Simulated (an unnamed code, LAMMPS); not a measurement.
# Amorphous Si (127 atoms) in motion, part 3 of 3

Wanted: a short trajectory of amorphous Si (127 atoms) with its pair distributions.

unnamed code; Kohn-Sham DFT, PBE, PAW (set soft_2), plane waves.

The cell: 127 Si. The quench rate of 10 K/ps is orders of magnitude faster than experiment. The network of bonds at the start is that of the classical potential that made the cell. Sampling is at Γ alone, for a cell whose shortest periodic width is 14 Å.

So far. Step 4 (Dynamics started at 600 K): Over the second half of 176 fs the temperature averages 472 K with swings of 19 K r.m.s. The conserved energy stays within 0.14 meV/atom, peak to peak. The atoms reach a mean square displacement of 0.12 Å² at the end; the farthest move is 1.11 Å. The mean temperature of 472 K lies well off the 600 K of the input: without a thermostat, part of the starting kinetic energy flows into potential energy (about half from a start near a minimum).

## (6) Single point at the last frame

The last frame is solved once more, with the analyses that the dynamics left out.

The input, input.yaml:

```yaml
crystal:
  lattice:
    - [13.7871, 0.0, 0.0]
    - [0.0, 13.7871, 0.0]
    - [0.0, 0.0, 13.7871]
  atoms:
    - { symbol: Si, position: [0.32426, 0.03758, 0.38372] }
    - { symbol: Si, position: [0.13492, 0.414, 0.74644] }
    - { symbol: Si, position: [0.62117, 0.6582, 0.70603] }
    - { symbol: Si, position: [0.38987, 0.357, 0.12911] }
    - { symbol: Si, position: [0.50828, 0.58461, 0.59787] }
    - { symbol: Si, position: [0.97593, 0.65358, 0.72119] }
    - { symbol: Si, position: [0.53581, 0.83477, 0.34605] }
    - { symbol: Si, position: [0.90639, 0.854, 0.24061] }
    - { symbol: Si, position: [0.37656, 0.02355, 0.94167] }
    - { symbol: Si, position: [0.64024, 0.7408, 0.25462] }
    - { symbol: Si, position: [0.41346, 0.97208, 0.66779] }
    - { symbol: Si, position: [0.74235, 0.74773, 0.62311] }
    - { symbol: Si, position: [0.82513, 0.30138, 0.17523] }
    - { symbol: Si, position: [0.9725, 0.47055, 0.97741] }
    - { symbol: Si, position: [0.58476, 0.9564, 0.46716] }
    - { symbol: Si, position: [0.49253, 0.19141, 0.57326] }
    - { symbol: Si, position: [0.08217, 0.3082, 0.62588] }
    - { symbol: Si, position: [0.92801, 0.6824, 0.1969] }
    - { symbol: Si, position: [0.86761, 0.84332, 0.40225] }
    - { symbol: Si, position: [0.14725, 0.08069, 0.79308] }
    - { symbol: Si, position: [0.44388, 0.4525, 0.84287] }
    - { symbol: Si, position: [0.75786, 0.27052, 0.93929] }
    - { symbol: Si, position: [0.26242, 0.46673, 0.09175] }
    - { symbol: Si, position: [0.35119, 0.85966, 0.14741] }
    - { symbol: Si, position: [0.30158, 0.47882, 0.92334] }
    - { symbol: Si, position: [0.85448, 0.14065, 0.22215] }
    - { symbol: Si, position: [0.90114, 0.20432, 0.741] }
    - { symbol: Si, position: [0.60889, 0.52192, 0.46378] }
    - { symbol: Si, position: [0.86588, 0.0947, 0.47998] }
    - { symbol: Si, position: [0.02146, 0.05856, 0.53518] }
    - { symbol: Si, position: [0.14007, 0.80375, 0.50158] }
    - { symbol: Si, position: [0.20178, 0.88062, 0.22405] }
    [... 89 atom lines left out ...]
    - { symbol: Si, position: [0.35796, 0.59513, 0.3594] }
    - { symbol: Si, position: [0.87989, 0.37085, 0.70633] }
    - { symbol: Si, position: [0.82743, 0.59971, 0.78102] }
    - { symbol: Si, position: [0.05145, 0.14094, 0.95155] }
    - { symbol: Si, position: [0.48142, 0.47589, 0.35358] }
    - { symbol: Si, position: [0.24031, 0.53643, 0.64074] }
kpoints:
  mp_grid: { grid: [1, 1, 1] }
hamiltonian:
  xc: pbe
scf:
  occupations: { method: fermi_dirac, width: 0.025 }
output:
  forces: true
  stress: true
  populations: true
  dos:
    method: { smearing: { sigma: 0.15 } }
    de: 0.1
    projected: { site_lists: { Si: [Si] } }
  eigenvalues: true
  write_density: true
  write_potential: true
  volumetric_format: npy
  elf: true
```

On the command line:

```console
dft run input.yaml --threads 4 --pin off --max-ram 8192MiB --backend cpu --events-out ev --progress --plain --runs-dir out
```

Numbers of over 12 decimals in the logs are rounded to 6 here.

The program printed:

```text
[...]
Crystal: 127 atoms, lattice volume = 2620.709 Å³
Basis set: ecut = 420 eV, 51219 PW (Γ), exchange–correlation on 192×192×192 points (8 copies of the dense FFT grid, shifted against one another)
Bands: 381, of which v1, the nominal top of the filled ones, is band 254 counted from 1 (253 counted from 0)
Symmetry: 1 space group operations
[...]
k-points: 1
[...]
SCF iter   1: F=—  HF=-80713.870193 eV  |F-HF|=—  |Δ(HF+E_count)|=         —  Δρ=3.44e-3  dr2=1.44e0  ethr=1.77e-3  ⟨swp⟩=6.0  Hψ=1769  notcnv=0  defer=59
[...]
SCF iter   9: F=-80713.705286 eV  HF=-80713.705286 eV  |F-HF|=4.44e-9  |Δ(HF+E_count)|=   1.84e-7  Δρ=5.08e-7  dr2=2.28e-8  ethr=1.97e-11  ⟨swp⟩=19.0  Hψ=3403  notcnv=0
SCF 1 converged in 9 iterations: F = -80713.705286 eV  dr2 = 2.28e-8
[...]
SCF converged after 9 iterations
Free energy (F): -80713.705286 eV
[...]
Internal energy: -80713.691471 eV  (E = F + TS)
E sigma→0 (E₀):  -80713.698379 eV
Entropy (-TS):   -0.013815 eV (-0.109 meV/atom)
Fermi energy:    6.219001 eV
[...]
--- Forces (eV/Å), atoms counted from 1 ---
  atom   1  Si    -0.30036500     0.00649055     0.69294411
  atom   2  Si     0.04754461     0.23005693    -0.08004040
  atom   3  Si     0.00304799    -0.55375051     0.61275490
  atom   4  Si     0.03755690     0.42952487    -0.18106099
  atom   5  Si     0.62853550     0.80309417    -0.53170664
  atom   6  Si     1.05954796     0.01796835    -0.06479757
  atom   7  Si    -0.25855513     0.74149833     0.55628240
  atom   8  Si     0.01394698    -0.18292778    -0.56632925
  atom   9  Si     0.57392851    -1.12087335    -1.03275180
  atom  10  Si     0.28704671    -0.99601100     0.35707795
  atom  11  Si    -0.77060058    -0.28838089     0.63289310
  atom  12  Si    -0.56408495    -0.16544702    -1.12643636
  atom  13  Si    -0.48459709     0.93699361     0.21324043
  atom  14  Si     1.24640887     0.73406916    -0.40503438
[...]
atom 126  Si     0.87330670     1.00548045    -0.62170120
  atom 127  Si    -0.56136280    -0.39850385     1.05280577
  max |Σ_I F_I| component: 1.46e-5 eV/Å
--- Stress (GPa, compression-positive) ---
       -1.431813       0.317939       1.200752
        0.317939       0.189818      -0.728759
        1.200752      -0.728759      -0.804422
  P = ⅓ Tr σ = -0.6821 GPa (-6.821 kbar)
--- Band table (eV) ---
[...]
--- Löwdin populations: 127 sites ---
  site symbol       q [e]
     0     Si      3.9664
     1     Si      3.9281
     2     Si      3.9178
[...]
126     Si      3.9633
  spilling = 0.011182 (of n_electrons = 508.000000)
```

Wall time 47 s (4 threads of Arm Neoverse V2, shared host); peak memory 2.9 GiB.

Read from the output:

| Quantity | Value |
| --- | --- |
| free energy | -80713.7053 eV |
| free energy per atom | -635.5410 eV/atom |
| SCF cycles | 9 |
| pressure | -0.6821 GPa |
| r.m.s. force component | 0.6608 eV/Å |
| longest force | 2.188 eV/Å |
| Fermi energy | 6.219 eV |
| spacing of highest filled and lowest empty level | 0.1724 eV |
| levels partly filled by over 2 per cent | 2 |
| spilling of the projection | 0.01118 |

Neighbours are counted within 2.93 Å (Si-Si), the cutoffs taken from the dynamics.

Length of the force by element and coordination:

```tsv
element	coordination	atoms	mean length of the force (eV/Å)	spread	least	most
Si	all	127	1.06	0.425	0.0293	2.19
Si	3	1	0.980	0	0.980	0.980
Si	4	123	1.06	0.416	0.0293	2.03
Si	5	3	1.23	0.722	0.445	2.19
```

The mean of these charges, 0.045 e, is only the charge that the projection spills.

Löwdin charges by element and coordination (they lack the spilled electrons, 0.045 e an atom on average):

```tsv
element	coordination	atoms	mean charge (e)	spread	least	most
Si	all	127	0.0447	0.0235	-0.0503	0.107
Si	3	1	-0.0503	0	-0.0503	-0.0503
Si	4	123	0.0458	0.022	-0.0072	0.107
Si	5	3	0.0327	0.0215	0.0142	0.0628
```

States in the cell by windows of 0.5 eV, zero at the Fermi level; the larger projections on atomic orbitals stand beside the total:

```tsv
from (eV)	to (eV)	total	Si p	Si s
-10	-9.5	16.4	5.3	11.1
-9.5	-9	25.7	8.7	16.9
-9	-8.5	17.7	6.6	11.0
-8.5	-8	17.1	7.0	10.0
-8	-7.5	15.5	7.0	8.4
-7.5	-7	13.3	6.4	6.8
-7	-6.5	17.1	8.4	8.6
-6.5	-6	17.3	9.5	7.7
-6	-5.5	20.1	12.2	7.7
-5.5	-5	17.2	11.5	5.5
-5	-4.5	19.2	14.8	4.3
-4.5	-4	26.9	23.3	3.3
-4	-3.5	31.7	28.4	3.0
-3.5	-3	33.7	30.5	2.9
-3	-2.5	36.0	32.8	2.7
-2.5	-2	37.6	34.6	2.5
-2	-1.5	37.1	34.2	2.3
-1.5	-1	27.6	25.4	1.7
-1	-0.5	19.8	18.0	1.3
-0.5	0	6.2	5.3	0.6
0	0.5	11.3	7.7	2.8
0.5	1	24.0	15.3	6.3
1	1.5	31.6	19.9	7.9
1.5	2	36.6	23.8	7.6
2	2.5	39.4	25.6	7.3
2.5	3	40.3	25.9	6.4
```

Between -13 and -10 eV lie 55 more states.

The levels nearest the highest filled one (over half full), pooled over k-points and spins:

```tsv
level less the highest filled one (eV)	occupation
-0.526	2
-0.487	2
-0.439	2
-0.415	2
-0.338	2
0	1.94
0.172	0.062
0.312	0
0.430	0
0.462	0
0.481	0
0.587	0
```

ELF in the ab plane at fractional z = 0.227, with atoms of Si within 0.2 Å of it. It is the smooth field of the valence electrons, not physical close to the nuclei.

Ten even steps from '0' (0.02) to '9' (0.93), each cell a mean:
```
665579997421001368865666667763100158887
521268986565433465333576544543223468998
510167643478765677555653224554578755788
510268753467765554566531135665799843468
410268997533444321112234468997677656898
311467887521122210001365347998533469997
534787446742111110002588634664112577666
977999668975443211002478765421136884359
975688668863576420000123432112468997579
665664347633476410000000000246435897445
478873125665664200011110000367433475212
578874102566421001356653100146557886323
633354200122100013688765200012468886678
733466420000000125665456531000136764689
645677643221222234654589875432257987677
223466667665677533334789877887678999643
001245567774478741001466435899865786410
000122234663335530001478765676666664100
001111114788765310124689985322367875310
002332224688754444567777652113555456530
013566554432235666788755544357984335641
456444675310146543476433455568996468864
898543465200145435675211478866765579876
899757885200013579997433689986311257645
```
Columns run along a (13.8 Å), rows up along b (13.8 Å). Atoms in or near the plane, at fractional coordinates: Si at (0.91, 0.85), Si at (0.85, 0.14), Si at (0.20, 0.88), Si at (0.05, 0.46), Si at (0.50, 0.93), Si at (0.43, 0.08), Si at (0.12, 0.06), Si at (0.81, 0.56).

Electrostatic potential energy in the ab plane at fractional z = 0.227, with atoms of Si within 0.2 Å of it. With pseudopotentials it is smooth inside the atoms' cores, unlike the true potential.

Values in eV, 13 rows by 16 columns, each cell a mean:
```
  5   6   1  -5   6   8   6 -22 -28   3   1   5   9   8   2  -3
  8   8 -18 -43  -4   4   5 -10 -14   6   7   3   1  -3 -36 -11
  9   8   1  -4   6   7   8   9   8   1  -9  -1  -2   1 -18  -2
  6   3 -23  -8   8   9  10  10   9  -9 -33   0   8   6 -13 -11
 -4  -7  -1  -1 -20  -3   9  10  10   8   5   7   4   0 -16 -13
  3   2   8   0 -29  -8   9  10  10  10  10   6 -28 -36   2   7
-21 -21   6   9   7   8   9   6  -2   5   9   8  -2  -6   3   5
-19 -18   5   9   9   9   8   0 -31  -6   8   9   9   3 -10   1
  8   7   4   6   0  -3   6   7   3  -3 -21   1   2  -6   3   8
 10   9   8   6 -24 -34   4   9   8  -4 -27  -1   2  -6   5   9
  9   8   8   6   3   2   5   7   5   1   5   8   4 -23 -11   8
  6 -15 -14   6   8   5 -26 -26   4   5   4  -5  -1 -29 -16   5
 -1 -27 -26   6   9   7 -13 -14   5   8   3  -5   4   6   0 -17
```
Columns run along a (13.8 Å; values clipped at the 3rd and 97th percentile), rows up along b (13.8 Å). Atoms in or near the plane, at fractional coordinates: Si at (0.91, 0.85), Si at (0.85, 0.14), Si at (0.20, 0.88), Si at (0.05, 0.46), Si at (0.50, 0.93), Si at (0.43, 0.08), Si at (0.12, 0.06), Si at (0.81, 0.56).

Löwdin charges run from -0.05 to +0.11 e, about a mean that is the spilled charge alone. Within 0.4 eV of the Fermi level the largest share is Si p (78 % of the projected weight).

Local excerpt of 8 atoms (numbers count through the whole input) about Si46, which bears the longest force; x, y, z are measured from there.

```tsv
atom	x	y	z	distance (Å)	bonds	Löwdin charge (e)	Fx	Fy	Fz (eV/Å)
Si46	0.00	0.00	0.00	0.00	5	0.01	-0.32	0.37	2.13
Si117	0.15	-1.63	-1.61	2.30	4	0.06	-0.12	-1.20	-0.08
Si44	0.46	2.30	-0.38	2.38	4	0.08	-0.06	0.20	-0.41
Si11	-2.40	0.09	-0.56	2.46	4	0.07	-0.77	-0.29	0.63
Si41	-0.73	-0.06	2.58	2.68	4	0.03	0.48	0.48	0.15
Si57	2.71	0.33	0.40	2.76	4	0.10	-0.77	0.72	-1.34
Si15	-0.04	-0.12	-3.33	3.33	4	0.01	0.34	-0.15	-0.51
Si71	-2.09	1.18	-2.66	3.58	4	0.08	-0.07	-1.39	-0.61
```

The column of bonds counts only the pairs Si-Si within 2.93 Å; other neighbours, such as metal atoms beside each other in a compound, aren't counted, and periodic images can show an atom twice.

## (7) Results

* mean temperature, second half: 472.3 K
* temperature swing, second half: 18.87 K
* mean pressure, second half: -0.4979 GPa
* slope of the conserved energy against time, by least squares: 0.0692 meV/atom/ps
* free energy per atom: -635.5410 eV/atom
* pressure: -0.6821 GPa
* r.m.s. force component: 0.6608 eV/Å
* spacing of highest filled and lowest empty level: 0.1724 eV
* wall time of the 3 DFT runs: 24 min

In words: Over the second half of 176 fs the temperature averages 472 K with swings of 19 K r.m.s. The conserved energy stays within 0.14 meV/atom, peak to peak. The mean temperature of 472 K lies well off the 600 K of the input: without a thermostat, part of the starting kinetic energy flows into potential energy (about half from a start near a minimum). The count of bonds goes from 257 in the first frame to 255 in the last, by one set of cutoffs: 3 pairs passed out of them and 1 came within. The run spans 0.18 ps, too short for its means to be equilibrium values. Counting bonds as in the table, 97 % of Si atoms have 4 bonded neighbours. The highest filled and lowest empty levels lie 0.172 eV apart (at Γ alone), but 2 levels are partly filled, by over 2 %, under the smearing.

What to keep in mind: The starting topology of bonds comes from the classical model; in DFT 3 of its 257 bonded pairs passed out of the cutoffs and 1 came within them. The pressure of a single frame lacks the kinetic term, about 0.32 GPa here.

Calculation beside experiment:

```tsv
quantity	measured	this cell	difference	method of the measurement
number of Si about Si	3.9	4.02	+3.0 %	X-ray diffraction
```

The cell differs from the measured neighbour counts by up to 3.0 %. The network comes from the model that made the cell; in DFT 3 of its 257 bonded pairs passed out of the cutoffs and 1 came within them. Our coordination numbers hang on a cutoff, and experiments count neighbours in their own ways.

[Logs are printed without paths, hosts, clocks, repeated set-up lines and the standing remarks that a program may print on its own settings, such as how far it seeks lower states.]

[Hosts, paths, dates, database ids (printed as entryN), source tags and the programs' standing remarks are cut or masked in the printed files.]
